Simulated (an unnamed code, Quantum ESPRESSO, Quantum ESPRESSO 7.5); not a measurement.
## STM maps of Al(100), 3 layers, 2×2 cell, Cu on a top site

Aim: filled- and empty-state images of Al(100), 3 layers, 2×2 cell, Cu on a top site in the Tersoff-Hamann picture.

Main program and level: Quantum ESPRESSO 7.5; plane-wave DFT, LDA, GBRV ultrasoft pseudopotentials (geometry and cross-check by the unnamed code with PAW datasets; geometry under PBE).

This is a report of a sequence of runs, with most program output left out.

**1. Starting point**

The cell holds 13 atoms: 12 Al and 1 Cu. Its edges and angles: a = 5.728 Å, b = 5.728 Å, c = 21.050 Å, α = 90.0°, β = 90.0°, γ = 90.0°. It derives from Al. Vacuum lies along c.

**2. Geometry from the unnamed code**

The geometry comes first, from a plane-wave PAW code, so that the later runs on this slab share one structure.

File input.yaml:

```yaml
crystal:
  lattice:
    - [5.7275649276, 0.0, 0.0]
    - [0.0, 5.7275649276, 0.0]
    - [0.0, 0.0, 21.05]
  atoms:
    - { symbol: Al, position: [0.0, 0.0, 0.3562945368] }
    - { symbol: Al, position: [0.0, 0.5, 0.3562945368] }
    - { symbol: Al, position: [0.5, 0.0, 0.3562945368] }
    - { symbol: Al, position: [0.5, 0.5, 0.3562945368] }
    - { symbol: Al, position: [0.25, 0.25, 0.4524940618] }
    - { symbol: Al, position: [0.25, 0.75, 0.4524940618] }
    - { symbol: Al, position: [0.75, 0.25, 0.4524940618] }
    - { symbol: Al, position: [0.75, 0.75, 0.4524940618] }
    - { symbol: Al, position: [0.0, 0.0, 0.5486935867] }
    - { symbol: Al, position: [0.0, 0.5, 0.5486935867] }
    - { symbol: Al, position: [0.5, 0.0, 0.5486935867] }
    - { symbol: Al, position: [0.5, 0.5, 0.5486935867] }
    - { symbol: Cu, position: [0.0, 0.0, 0.6688836105] }
kpoints:
  mp_grid: { grid: [4, 4, 1] }
hamiltonian:
  xc: pbe
scf:
  occupations: { method: fermi_dirac, width: 0.05 }
  convergence: { dr2_threshold: 1.0e-08 }
relax:
  f_tol: 0.02
  constraints: [{ sites: [0, 1, 2, 3] }]
output:
  write_potential: true
  write_density: true
  volumetric_format: npy
```

On the command line:

```bash
$ dft run input.yaml --threads 4 --pin off --max-ram 8192MiB --backend cpu --events-out ev --progress --plain --runs-dir out
```

Wall time 20 s (4 threads of Arm Neoverse V2, shared host); peak memory 0.94 GiB; 77 s of CPU time.

Step by step:

```
step  energy less that of the first step (eV)  largest force component (eV/Å)
   1                                   0.0000                          1.1614
   2                                  -0.1967                          0.9188
   3                                  -0.3371                          0.4335
   4                                  -0.4558                          0.2304
   5                                  -0.4861                          0.0599
   6                                  -0.4860                          0.0658
   7                                  -0.4881                          0.0041
```

Relaxation step 6 was tried and not accepted.

The atoms that moved most (Å):

```csv
atom,dx,dy,dz,length
Cu13,0.000,0.000,-0.733,0.733
Al9,0.000,0.000,-0.461,0.461
Al10,0.000,0.000,-0.131,0.131
Al11,0.000,0.000,-0.131,0.131
Al5,0.025,0.025,-0.101,0.107
Al6,0.025,-0.025,-0.101,0.107
Al7,-0.025,0.025,-0.101,0.107
Al8,-0.025,-0.025,-0.101,0.107
```

The relaxed structure:

```cif
data_structure
_symmetry_space_group_name_H-M 'P 1'
_symmetry_Int_Tables_number 1
_cell_length_a 5.7276
_cell_length_b 5.7276
_cell_length_c 21.0500
_cell_angle_alpha 90.000
_cell_angle_beta 90.000
_cell_angle_gamma 90.000
_cell_volume 690.55
loop_
_atom_site_label
_atom_site_type_symbol
_atom_site_fract_x
_atom_site_fract_y
_atom_site_fract_z
_atom_site_occupancy
Al1 Al 0.00000 0.00000 0.35629 1
Al2 Al 0.00000 0.50000 0.35629 1
Al3 Al 0.50000 0.00000 0.35629 1
Al4 Al 0.50000 0.50000 0.35629 1
Al5 Al 0.25441 0.25441 0.44768 1
Al6 Al 0.25441 0.74559 0.44768 1
Al7 Al 0.74559 0.25441 0.44768 1
Al8 Al 0.74559 0.74559 0.44768 1
Al9 Al 0.00000 0.00000 0.52680 1
Al10 Al 0.00000 0.50000 0.54245 1
Al11 Al 0.50000 0.00000 0.54245 1
Al12 Al 0.50000 0.50000 0.54366 1
Cu13 Cu 0.00000 0.00000 0.63408 1
```

The relaxation lowers the energy by 38 meV an atom. Held were the atoms numbered 1, 2, 3 and 4; the forces quoted are those on the free ones.

Numbers from this step:

| Quantity | Value |
| --- | --- |
| free energy | -13069.6816 eV |
| energy at zero smearing | -13069.6680 eV |
| smearing term TS | 0.02716 eV |
| Fermi energy | -0.2250 eV |
| symmetry operations | 8 |

**3. Ground state**

The faces differ, yet the run goes without a dipole correction: the window maps sit close to the surface, but its vacuum levels are no clean work functions.

Level of this step: plane-wave DFT, LDA, GBRV ultrasoft pseudopotentials (Quantum ESPRESSO 7.5).

File scf.in:

```
&control
  prefix = 'scf'
  outdir = './out'
  pseudo_dir = './pseudo'
  calculation = 'scf'
  tprnfor = .true.
/
&system
  ibrav = 0
  nat = 13
  ntyp = 2
  ecutwfc = 40
  ecutrho = 200
  occupations = 'smearing'
  smearing = 'gaussian'
  degauss = 0.01
/
&electrons
  conv_thr = 1e-07
  mixing_beta = 0.4
  electron_maxstep = 120
  mixing_mode = 'local-TF'
/
ATOMIC_SPECIES
  Al  26.9815  al_lda_v1.uspp.F.UPF
  Cu  63.5460  cu_lda_v1.2.uspp.F.UPF
CELL_PARAMETERS angstrom
  5.72756492760000 0.00000000000000 0.00000000000000
  0.00000000000000 5.72756492760000 0.00000000000000
  0.00000000000000 0.00000000000000 21.05000000000000
ATOMIC_POSITIONS crystal
  Al  0.000000000000 0.000000000000 0.356294536800
  Al  0.000000000000 0.500000000000 0.356294536800
  Al  0.500000000000 0.000000000000 0.356294536800
  Al  0.500000000000 0.500000000000 0.356294536800
  Al  0.254406081544 0.254406081544 0.447677516497
  Al  0.254406081544 0.745593918456 0.447677516497
  Al  0.745593918456 0.254406081544 0.447677516497
  Al  0.745593918456 0.745593918456 0.447677516497
  Al  0.000000000000 0.000000000000 0.526801988216
  Al  -0.000000000000 0.500000000000 0.542447949782
  Al  0.500000000000 0.000000000000 0.542447949782
  Al  0.500000000000 0.500000000000 0.543660464530
  Cu  0.000000000000 0.000000000000 0.634084986842
K_POINTS automatic
  4 4 1 0 0 0
```

On the command line:

```bash
$ OMP_NUM_THREADS=1 mpirun -n 4 pw.x -nk 1 -in scf.in > scf.out
```

Read from the output:

| Property | Result |
| --- | --- |
| free energy | -6568.7261 eV |
| energy at zero smearing | -6568.7098 eV |
| Fermi energy | -0.4738 eV |

Routines nest. By routine:

| routine | calls |
| --- | --- |
| PWSCF | 1 |
| electrons | 1 |
| c_bands | 21 |
| cegterg | 126 |
| h_psi | 542 |
| fftw | 25858 |
| vloc_psi | 542 |
| sum_band | 21 |
| mix_rho | 21 |
| newd | 22 |
| calbec | 692 |
| ffts | 2503 |
| h_psi:calbec | 542 |
| add_vuspsi | 542 |

**4. Potential by pp.x**

The electrostatic potential (plot_num = 11) is written and averaged over planes.

File pot.in:

```
&inputpp
  prefix = 'scf'
  outdir = './out'
  filplot = 'pot.dat'
  plot_num = 11
/
```

On the command line:

```bash
$ OMP_NUM_THREADS=1 mpirun -n 4 pp.x -in pot.in > pot.out
```

This step gave:

- slope of the potential above: 0.04758 eV/Å
- upper vacuum line continued to the top atoms, over the Fermi level: 3.855 eV
- slope of the potential below: 0.04732 eV/Å
- lower vacuum line continued to the bottom atoms, over the Fermi level: 4.576 eV

The potential energy, planar mean oscillates, so the rows of the table below give means over windows of 1 Å about each position, cut where the curve ends. Its maxima inside the range that stand out by 2 % of the span (Å: eV): 8.4: -2.32, 10.4: -2.58, 12.6: 1.63. Its minima: 7.5: -11.7, 9.5: -11.8, 11.3: -11.1, 13.3: -0.806.

Electrostatic potential energy of an electron; zero at the Fermi level. Potential energy, planar mean against z; means over each step:

z (Å), potential energy, planar mean (eV) and a bar from the least value:
```
        0        4.2 ##############################
        1        4.3 ##############################
        2        4.3 ##############################
        3        4.4 ##############################
        4        4.4 ##############################
        5        4.3 ##############################
        6        3.0 ###########################
        7       -5.9 #####
        8       -6.7 ###
        9       -7.4 #
       10       -6.2 ####
       11       -7.8 
       12       -4.0 #########
       13        0.4 ####################
       14        2.2 #########################
       15        3.8 #############################
       16        4.0 #############################
       17        4.0 #############################
       18        4.1 #############################
       19        4.1 #############################
       20        4.2 #############################
```

The vacuum slopes by 48 meV/Å, alike on both sides: the field of the images of an uncorrected polar slab, so these levels are no clean work functions.

**5. Non-self-consistent run on a denser mesh**

An energy window needs more k-points and empty bands than the ground state, and tightly converged tails in the vacuum.

nscf.in, as its differences from the input of step 3:

```diff
@@ -1,7 +1,6 @@
 &control
-  prefix = 'scf'
+  prefix = 'nscf'
   outdir = './out'
   pseudo_dir = './pseudo'
-  calculation = 'scf'
-  tprnfor = .true.
+  calculation = 'nscf'
 /
@@ -16,5 +15,6 @@
   degauss = 0.01
+  nbnd = 41
 /
 &electrons
-  conv_thr = 1e-07
+  conv_thr = 1e-09
   mixing_beta = 0.4
@@ -22,2 +22,3 @@
   mixing_mode = 'local-TF'
+  diago_full_acc = .true.
 /
@@ -45,2 +46,2 @@
 K_POINTS automatic
-  4 4 1 0 0 0
+  8 8 1 0 0 0
```

On the command line:

```bash
$ cp -r out/scf.save out/nscf.save
$ cp out/scf.xml out/nscf.xml
$ OMP_NUM_THREADS=1 mpirun -n 4 pw.x -nk 1 -in nscf.in > nscf.out
```

Numbers from this step:

```
Fermi energy : -0.3326 eV
```

Routines nest. By routine:

```csv
routine,calls
PWSCF,1
electrons,1
c_bands,1
cegterg,64
h_psi,1259
vloc_psi,1259
fftw,42934
h_psi:calbec,1259
calbec,1259
add_vuspsi,1259
s_psi,1259
cdiaghg,1195
init_run,1
g_psi,1180
```

**6. Image for the window -0.5 to 0 eV**

plot_num = 10 sums |ψ|² between emin and emax. In the Tersoff-Hamann picture the current is taken as proportional to this sum, best at low bias; filled states show at negative sample bias.

File ildos0.in:

```
&inputpp
  prefix = 'nscf'
  outdir = './out'
  filplot = 'ildos0.dat'
  plot_num = 10
  emin = -0.8326
  emax = -0.3326
/
```

On the command line:

```bash
$ OMP_NUM_THREADS=1 mpirun -n 4 pp.x -in ildos0.in > ildos0.out
```

Numbers from this step:

| Property | Result |
| --- | --- |
| corrugation, -0.5 to 0 eV, current set at 2.5 Å | 1.139 Å |
| decay constant κ of the states from -0.5 to 0 eV (the density falls as exp(−2κz)) | 1.186 Å⁻¹ |

Window -0.5 to 0 eV. Table of planar mean of the window's density by height over the top atom:

```
height over the top atom (Å)  planar mean of the window's density (e/Å³)
                        1.50                                      4.7e-4
                        1.70                                      3.1e-4
                        1.90                                      2.1e-4
                        2.10                                      1.3e-4
                        2.30                                      8.5e-5
                        2.50                                      5.4e-5
                        2.70                                      3.4e-5
                        2.90                                      2.2e-5
                        3.10                                      1.4e-5
                        3.30                                      8.3e-6
                        3.50                                      5.1e-6
                        3.70                                      3.1e-6
                        3.90                                      2.0e-6
                        4.10                                      1.3e-6
                        4.30                                      8.3e-7
                        4.50                                      5.0e-7
                        4.70                                      2.5e-7
                        4.90                                      1.0e-7
```

Density over a1 and a2. Window -0.5 to 0 eV about the Fermi level; constant height, 2.5 Å over the top atom.

Ten even steps from '0' (0.14 × 1e-4 e/Å³) to '9' (2.19 × 1e-4 e/Å³):
```
9987653221000000122356789
9887643211000000112346788
7776543211000000112345677
6665432110000000011234566
5544322110000000011223445
3333221100000000001122333
2222111100000000001111222
2211110000000000000011112
1111000000000000000000111
0000000000000000000000000
0000000000000000000000000
0000000000000000000000000
0000000000000000000000000
0000000000000000000000000
0000000000000000000000000
1111000000000000000000111
2211110000000000000011112
2222111100000000001111222
3333221100000000001122333
5544322110000000011223445
6665432110000000011234566
7776543211000000112345677
9887643211000000112346788
9987653221000000122356789
9997653221000000122356799
```
Columns: a1 from 0 to 0.96; rows upwards: a2 from 0 to 0.96.

Tip height over the top atom over a1 and a2. Window -0.5 to 0 eV about the Fermi level; constant current, set by the mean density at 2.5 Å.

Values in Å, 12 rows by 16 columns, each cell a mean:
```
3.02 2.99 2.92 2.82 2.66 2.48 2.28 2.12 2.08 2.17 2.34 2.55 2.72 2.86 2.96 3.01
2.93 2.90 2.83 2.73 2.57 2.37 2.20 2.06 2.03 2.11 2.26 2.45 2.63 2.77 2.87 2.92
2.77 2.74 2.67 2.55 2.40 2.22 2.09 1.99 1.97 2.02 2.13 2.28 2.46 2.60 2.70 2.75
2.54 2.50 2.43 2.32 2.19 2.07 1.99 1.93 1.92 1.95 2.01 2.11 2.23 2.36 2.46 2.52
2.27 2.24 2.18 2.11 2.03 1.97 1.94 1.93 1.92 1.93 1.95 1.99 2.06 2.14 2.21 2.25
2.11 2.09 2.05 2.00 1.95 1.92 1.92 1.93 1.93 1.93 1.93 1.93 1.97 2.02 2.06 2.10
2.16 2.14 2.09 2.03 1.98 1.94 1.93 1.93 1.93 1.93 1.93 1.95 2.00 2.06 2.11 2.15
2.40 2.37 2.30 2.20 2.10 2.01 1.96 1.93 1.92 1.94 1.97 2.04 2.13 2.24 2.32 2.38
2.65 2.62 2.55 2.44 2.30 2.13 2.03 1.95 1.94 1.98 2.06 2.19 2.35 2.48 2.58 2.64
2.86 2.83 2.76 2.65 2.49 2.30 2.14 2.03 2.00 2.06 2.20 2.37 2.55 2.69 2.79 2.84
2.98 2.95 2.89 2.78 2.62 2.42 2.24 2.09 2.05 2.14 2.30 2.50 2.68 2.82 2.92 2.97
3.03 3.01 2.94 2.84 2.68 2.50 2.30 2.14 2.09 2.19 2.36 2.57 2.74 2.88 2.97 3.02
```
Columns: a1 from 0 to 0.96; rows upwards: a2 from 0 to 0.96.

Density of the states in the window in the ca plane at fractional y = 0.000, with atoms of Al and Cu within 0.2 Å of it.

Ten steps, logarithmic in the rise over the least value, from '0' (0.00 Å⁻³) to '9' (0.15 Å⁻³), each cell a mean:
```
00123454644444444353232487432100000000000000
00123455445444445544332344432100000000000000
00012345555544445554433333321100000000000000
00012345555554445555443332211000000000000000
00012345555554445555544322110000000000000000
00123455445544444554555432100000000000000000
00123454644444444436555432100000000000000000
00123454763444444438655432100000000000000000
00123454434544444543455432100000000000000000
00112345555554445555554332110000000000000000
00012345555554445555443322211000000000000000
00012345555544445554433333321000000000000000
00113455555544445554332344332100000000000000
00123455434444444433332366432100000000000000
00123554863444444275232599432100000000000000
```
Columns run along c (16.0 Å, from fractional 0.21 to 0.97 of the cell), rows up along a (5.7 Å). Atoms in or near the plane, at fractional coordinates: Al at (0.36, 0.00), Al at (0.36, 0.50), Al at (0.53, 0.00), Al at (0.54, 0.50), Cu at (0.63, 0.00).

Shared out to the nearest atoms, the density of the states in the window (by size) has 95 % on Al; its largest share on one atom is 10 % (Al4), and it takes 10 of the 13 atoms to pass 80 %.

**7. Image for the window 0 to 0.5 eV**

File ildos1.in:

```
&inputpp
  prefix = 'nscf'
  outdir = './out'
  filplot = 'ildos1.dat'
  plot_num = 10
  emin = -0.3326
  emax = 0.1674
/
```

On the command line:

```bash
$ OMP_NUM_THREADS=1 mpirun -n 4 pp.x -in ildos1.in > ildos1.out
```

Read from the output:

| Quantity | Value |
| --- | --- |
| corrugation, 0 to 0.5 eV, current set at 3.5 Å | 1.907 Å |
| decay constant κ of the states from 0 to 0.5 eV (the density falls as exp(−2κz)) | 0.9813 Å⁻¹ |

Window 0 to 0.5 eV. The planar mean of the window's density by height over the top atom:

```
height over the top atom (Å)  planar mean of the window's density (e/Å³)
                        1.50                                     0.00279
                        1.70                                     0.00202
                        1.90                                     0.00143
                        2.10                                     0.00100
                        2.30                                      6.9e-4
                        2.50                                      4.8e-4
                        2.70                                      3.3e-4
                        2.90                                      2.2e-4
                        3.10                                      1.5e-4
                        3.30                                      1.0e-4
                        3.50                                      6.8e-5
                        3.70                                      4.6e-5
                        3.90                                      3.1e-5
                        4.10                                      2.1e-5
                        4.30                                      1.4e-5
                        4.50                                      9.4e-6
                        4.70                                      6.3e-6
                        4.90                                      4.2e-6
```

Density over a1 and a2. Window 0 to 0.5 eV about the Fermi level; constant height, 2.5 Å over the top atom.

Ten even steps from '0' (0.05 × 1e-3 e/Å³) to '9' (2.03 × 1e-3 e/Å³):
```
9987653221100001122356789
8887543221100001122345788
7776543211000000112345677
6655432211000000112234556
5544322110000000011223445
4333221110000000011122333
3222211100000000001112222
2221111000000000000111122
1111100000000000000001111
1110000000000000000000011
0000000000000000000000000
0000000000000000000000000
0000000000000000000000000
0000000000000000000000000
1110000000000000000000011
1111100000000000000001111
2221111000000000000111122
3222211100000000001112222
4333221110000000011122333
5544322110000000011223445
6655432211000000112234556
7776543211000000112345677
8887543221100001122345788
9987653221100001122356789
9987654321100001123456789
```
Columns: a1 from 0 to 0.96; rows upwards: a2 from 0 to 0.96.

Density over a1 and a2. Window 0 to 0.5 eV about the Fermi level; constant height, 3.5 Å over the top atom.

Values in units of 1e-4 e/Å³, 12 rows by 16 columns, each cell a mean:
```
1.9 1.8 1.6 1.3 1.0 0.7 0.6 0.4 0.4 0.5 0.6 0.8 1.1 1.4 1.7 1.8
1.6 1.5 1.3 1.1 0.8 0.6 0.5 0.4 0.4 0.4 0.5 0.7 0.9 1.1 1.4 1.5
1.2 1.1 1.0 0.8 0.6 0.5 0.4 0.3 0.3 0.3 0.4 0.5 0.7 0.9 1.0 1.1
0.8 0.8 0.7 0.6 0.5 0.4 0.3 0.2 0.2 0.2 0.3 0.4 0.5 0.6 0.7 0.8
0.6 0.5 0.5 0.4 0.3 0.3 0.2 0.2 0.2 0.2 0.2 0.3 0.4 0.4 0.5 0.5
0.4 0.4 0.4 0.3 0.3 0.2 0.2 0.2 0.1 0.2 0.2 0.2 0.3 0.4 0.4 0.4
0.5 0.5 0.4 0.4 0.3 0.2 0.2 0.2 0.2 0.2 0.2 0.3 0.3 0.4 0.4 0.5
0.7 0.6 0.6 0.5 0.4 0.3 0.2 0.2 0.2 0.2 0.3 0.3 0.4 0.5 0.6 0.6
1.0 0.9 0.8 0.7 0.5 0.4 0.3 0.3 0.3 0.3 0.4 0.5 0.6 0.7 0.9 0.9
1.4 1.3 1.1 0.9 0.7 0.6 0.4 0.4 0.3 0.4 0.5 0.6 0.8 1.0 1.2 1.3
1.8 1.7 1.4 1.2 0.9 0.7 0.5 0.4 0.4 0.5 0.6 0.8 1.0 1.3 1.5 1.7
2.0 1.9 1.6 1.3 1.0 0.8 0.6 0.5 0.4 0.5 0.6 0.8 1.1 1.4 1.7 1.9
```
Columns: a1 from 0 to 0.96; rows upwards: a2 from 0 to 0.96.

Tip height over the top atom over a1 and a2. Window 0 to 0.5 eV about the Fermi level; constant current, set by the mean density at 3.5 Å.

Values in Å, 12 rows by 16 columns, each cell a mean:
```
3.95 3.93 3.88 3.79 3.67 3.53 3.39 3.26 3.22 3.30 3.43 3.59 3.72 3.82 3.90 3.94
3.88 3.86 3.80 3.72 3.60 3.45 3.30 3.16 3.14 3.21 3.35 3.51 3.64 3.75 3.83 3.87
3.75 3.73 3.67 3.58 3.46 3.30 3.15 3.00 2.97 3.05 3.20 3.36 3.51 3.61 3.70 3.74
3.59 3.55 3.49 3.40 3.26 3.10 2.92 2.76 2.71 2.81 2.98 3.16 3.32 3.43 3.52 3.57
3.39 3.36 3.29 3.19 3.04 2.85 2.64 2.45 2.41 2.52 2.71 2.92 3.10 3.23 3.32 3.37
3.26 3.23 3.16 3.05 2.90 2.68 2.46 2.24 2.18 2.32 2.54 2.77 2.96 3.09 3.19 3.24
3.30 3.27 3.20 3.10 2.95 2.74 2.53 2.31 2.27 2.38 2.60 2.82 3.00 3.14 3.24 3.29
3.48 3.45 3.39 3.29 3.15 2.97 2.77 2.60 2.55 2.66 2.84 3.04 3.21 3.33 3.42 3.46
3.67 3.64 3.58 3.49 3.36 3.20 3.04 2.89 2.85 2.93 3.10 3.26 3.41 3.52 3.61 3.65
3.82 3.80 3.74 3.65 3.53 3.38 3.23 3.09 3.05 3.14 3.28 3.44 3.58 3.69 3.77 3.81
3.92 3.90 3.85 3.76 3.64 3.50 3.35 3.22 3.19 3.26 3.40 3.55 3.69 3.79 3.87 3.91
3.96 3.95 3.89 3.81 3.69 3.55 3.41 3.28 3.24 3.32 3.45 3.61 3.73 3.84 3.92 3.96
```
Columns: a1 from 0 to 0.96; rows upwards: a2 from 0 to 0.96.

[end of part 1 of 2]

[Logs are printed without paths, hosts, clocks, repeated set-up lines and the standing remarks that a program may print on its own settings, such as how far it seeks lower states.]

[Hosts, paths, dates, database ids (printed as entryN), source tags and the programs' standing remarks are cut or masked in the printed files.]

[Maps of the electrostatic potential energy from the unnamed code leave out the sawtooth potential of an applied field or a dipole correction, so their vacuum need not be flat; planar profiles and work functions include it.]
